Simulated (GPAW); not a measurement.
# Shot noise of an aluminium chain contact with one bridging silicon atom: bounds from the conductance and the Fano factor from two eigenchannels

## What is wanted

The contact is a model: a monatomic aluminium chain with one silicon atom bridging one of its bonds, and further aluminium chain as leads. That describes the bonding pattern only. The relaxation behind the atomic positions is left out here, and no bond lengths or angles are given, so the transmissions below belong to one arrangement that the description does not fix. The computed conductance is close to one quantum, which invites the reading "one open channel, hardly any shot noise". Anyone budgeting the noise of an atomic-scale contact needs to know whether that reading is safe. This memo finds what the conductance permits, then the Fano factor and the noise power at 5 mV and 4.2 K from the individual transmissions.

## From electron counting to noise

Transport is taken as coherent and elastic, with electrons that scatter independently of one another. Each eigenchannel n then transmits with its own probability τ_n. In an energy interval dE, each spin of a channel offers t dE/h scattering events in a long time t.

At zero temperature the left lead fills every event in a window eV and the right lead fills none. The incoming stream is noiseless. Each electron passes or is reflected, so the count is binomial, with variance τ(1 − τ) per event.

At temperature Θ the leads have Fermi occupations f_L and f_R. If both incoming states are filled, both outgoing states are filled too and no net charge passes. One electron moves right with probability τf_L(1 − f_R) and left with probability τf_R(1 − f_L). The mean per event is τ(f_L − f_R), and the variance is

τ[f_L(1 − f_R) + f_R(1 − f_L)] − τ²(f_L − f_R)²

= τ[f_L(1 − f_L) + f_R(1 − f_R)] + τ(1 − τ)(f_L − f_R)².

The one-sided noise power at low frequency is twice the charge variance per unit time. With two equal spins,

S = (4e²/h) Σ ∫ dE {τ_n[f_L(1 − f_L) + f_R(1 − f_R)] + τ_n(1 − τ_n)(f_L − f_R)²}.

The τ_n are now held at their Fermi-level values. Two integrals remain. Since f(1 − f) = −k_BΘ df/dE,

∫ f(1 − f) dE = k_BΘ.

For the second, the ratio of f_L(1 − f_R) to f_R(1 − f_L) is exp(eV/k_BΘ) and their difference is f_L − f_R. Their sum is therefore (f_L − f_R) coth(eV/2k_BΘ). With ∫(f_L − f_R) dE = eV,

∫ (f_L − f_R)² dE = eV coth(eV/2k_BΘ) − 2k_BΘ.

Now write G₀ = 2e²/h, g = Στ_n, G = gG₀, I = GV and u = eV/2k_BΘ. The result is

S = 4k_BΘG[1 − F + F u coth u],

F = Στ_n(1 − τ_n)/Στ_n.

At V = 0, u coth u = 1 and the Johnson–Nyquist noise 4k_BΘG is left. At Θ → 0 the formula becomes S = 2eIF = 2eG₀V Στ_n(1 − τ_n).

## What the conductance permits

The Fano factor can be written

F = 1 − Στ_n²/g.

Take two partly open channels with τ_a ≥ τ_b and move an amount δ from b to a. The sum of squares grows by 2δ(τ_a − τ_b) + 2δ². At fixed g, F is therefore least when channels open one after another. With x the fractional part of g,

F_min = x(1 − x)/g.

For N channels, Στ_n² = g²/N + Σ(τ_n − g/N)², so F is greatest when all share g evenly:

F_max = 1 − g/N.

This upper bound needs N, the number of lead channels. Without N, many weakly transmitting channels could bring F as close to 1 as one likes.

## Working

| quantity | symbol | value | unit | origin |
| --- | --- | --- | --- | --- |
| conductance in units of G₀ = 2e²/h | g | 1.063 | – | computed [1] |
| open channels of the lead per spin | N | 2 | – | computed [1] |
| eigenchannel transmission 1 | τ_1 | 0.721 | – | computed [1] |
| eigenchannel transmission 2 | τ_2 | 0.343 | – | computed [1] |
| bias | V | 5 | mV | chosen condition |
| temperature | Θ | 4.2 | K | chosen condition |
| level of the transmission function | level | PBE, dzp atomic-orbital basis | – | computed [1] |

[1] Computed: GPAW 26.7.0, PAW setups; Landauer transmission from Green's functions with principal layers (ASE), zero bias.

Constants: G_0 = 7.7481×10⁻⁵ S; k_B = 8.6173×10⁻⁵ eV/K; k_B = 1.3806×10⁻²³ J/K.

**Bounds.**

x = 1.063 − 1 = 0.0630

F_min = 0.0630 × (1 − 0.0630)/1.063 = 0.0555

F_max = 1 − 1.063/2 = 0.469

**Fano factor from the eigenchannels.**

Στ = 0.721 + 0.343 = 1.064

This differs from g only by rounding.

Στ(1 − τ) = 0.721 × (1 − 0.721) + 0.343 × (1 − 0.343) = 0.2012 + 0.2254 = 0.427

F = 0.427/1.064 = 0.401

**Current.**

I = G₀gV = 7.7481×10⁻⁵ S × 1.063 × 5×10⁻³ V = 0.412 µA

**Noise power.** With k_B in eV/K, the bias energy in eV has the same number as V in volts:

u = 5×10⁻³/(2 × 8.6173×10⁻⁵ × 4.2) = 6.91

The thermal noise at zero bias, with k_B in J/K, is

S₀ = 4k_BΘG₀g = 4 × 1.3806×10⁻²³ × 4.2 × 7.7481×10⁻⁵ × 1.063 = 1.91×10⁻²⁶ A²/Hz.

Here coth u = 1.000, so F u coth u = 2.771 and

S = 1.91×10⁻²⁶ × (1 − 0.401 + 2.771) = 6.44×10⁻²⁶ A²/Hz.

| step | symbol | value | unit |
| --- | --- | --- | --- |
| fractional part of g | x | 0.0630 | – |
| least Fano factor for spin-degenerate channels | F_min | 0.0555 | – |
| greatest Fano factor for the lead's channels | F_max | 0.469 | – |
| sum of the transmissions | Στ | 1.064 | – |
| sum of τ(1 − τ) | Στ(1-τ) | 0.427 | – |
| Fano factor from the eigenchannels | F | 0.401 | – |
| current | I | 0.412 | µA |
| bias over twice the thermal energy | u | 6.91 | – |
| thermal noise | S_0 | 1.91×10⁻²⁶ | A²/Hz |
| total noise power | S | 6.44×10⁻²⁶ | A²/Hz |

## Answer and doubt

| quantity | this estimate | held against | unit | estimate less reference |
| --- | --- | --- | --- | --- |
| least Fano factor from g alone, for spin-degenerate channels, against the eigenchannel value | 0.0555 | 0.401 (a) | – | −0.346 |
| greatest Fano factor from g and N alone, against the eigenchannel value | 0.469 | 0.401 (a) | – | +0.0680 |

(a) Full calculation, as in [1].

From the conductance alone, F is at least 0.0555; knowing that the leads carry two channels caps it at 0.469. The eigenchannels give 0.401, about seven times the lower bound. For the arrangement of atoms that was computed, the single-open-channel reading is wrong. Whether the channels share the current in the same way at other bond lengths and angles is not settled here.

The reference uses transmissions from the same calculation as g, so the comparison locates the contact between exact bounds and does not test the noise theory. For two channels the distance to the upper bound is

F_max − F = (τ₁ − τ₂)²/(2g).

It is quadratic in the imbalance. That is why F lies near the even-sharing limit although one channel carries about twice the current of the other.

For transmissions at the PBE level with a modest orbital basis, an error of roughly 0.1 in each τ_n is allowed for. This is a judgement; the single calculation shown cannot supply an error of its own. Differentiation gives

∂F/∂τ_n = (1 − 2τ_n − F)/Στ,

∂S/∂τ_n = 4k_BΘG₀[1 + (1 − 2τ_n)(u coth u − 1)].

A rise of 0.1 in τ₁ lowers F by about 0.08, while the same rise in τ₂ hardly moves it. The noise power falls by about 5% in the first case and rises by about 8% in the second. With the atoms held in place and both spins alike, this allowance makes F good to about 0.1 and S to about a tenth.

That allowance covers neither other atomic positions nor other leads. Distances and angles around the silicon set how strongly each channel couples across the contact, so τ₁ and τ₂ can shift separately, and g with them. Chain leads have narrow bands and screen poorly. Bulk aluminium electrodes can feed more than two channels through the s and p orbitals of the contact atoms, which would alter both g and the upper bound.

## What would do better

For the model itself, the atomic positions should be listed and the eigenchannels recomputed with the bonds around the silicon stretched and bent. For a real device, the transmissions should be computed with bulk electrodes and a geometry relaxed between them, at energies across the bias window.

In an experiment, S measured against V yields F. If only two channels conduct, g and F fix both transmissions through the relation for F_max − F. With three or more they do not. Aluminium then offers another route: in its superconducting state, the structure of the current below the gap voltage can resolve several transmissions.

## Range of validity

- **Temperature and bias:** the noise formula covers any ratio of eV to k_BΘ, provided the τ_n stay constant over both energies. At 5 mV, the thermal noise 4k_BΘG exceeds the excess noise due to the bias, 4k_BΘGF(u coth u − 1), above roughly 8 K. By about 30 K the excess is only about a tenth of the thermal noise, and F becomes hard to extract. Where the τ_n vary, the energy integral must be done with τ_n(E).
- **Vibrations:** once eV reaches a vibration energy, inelastic scattering changes the noise. Stretching modes of such light atoms lie at some tens of meV, but soft sideways modes of a chain may lie low enough to matter at 5 mV.
- **Length:** the contact must be shorter than the inelastic and phase-breaking lengths. In a long wire, electron–phonon scattering suppresses shot noise towards the thermal value.
- **Superconductivity:** the leads must be normal, as aluminium is at 4.2 K. Below its transition, Andreev reflection transfers charge in multiples of e.
- **Geometry:** the general bounds hold for any arrangement of the atoms, but the values of g, F and S hold only for the one computed.
- **Spin:** the calculation treats both spins alike, so it cannot show whether they differ. If they transmit differently, the sums run over both separately and the lower bound must be recast in steps of e²/h.
- **Frequency:** hf must be small beside the larger of eV and k_BΘ. Above that, quantum noise enters; at very low frequency, 1/f noise from moving atoms can dominate.

Measured cost of this study's runs, whether or not they are used above (GPAW, PBE, LCAO, Al14Si, 15 atoms, k-mesh 1×1×3, basis dzp), all on 1 thread of Arm Neoverse V2, shared host:

| run | transverse mesh | wall time |
| --- | --- | --- |
| relaxation | – | 15 min |
| transmission | 1×1 | 58 s |
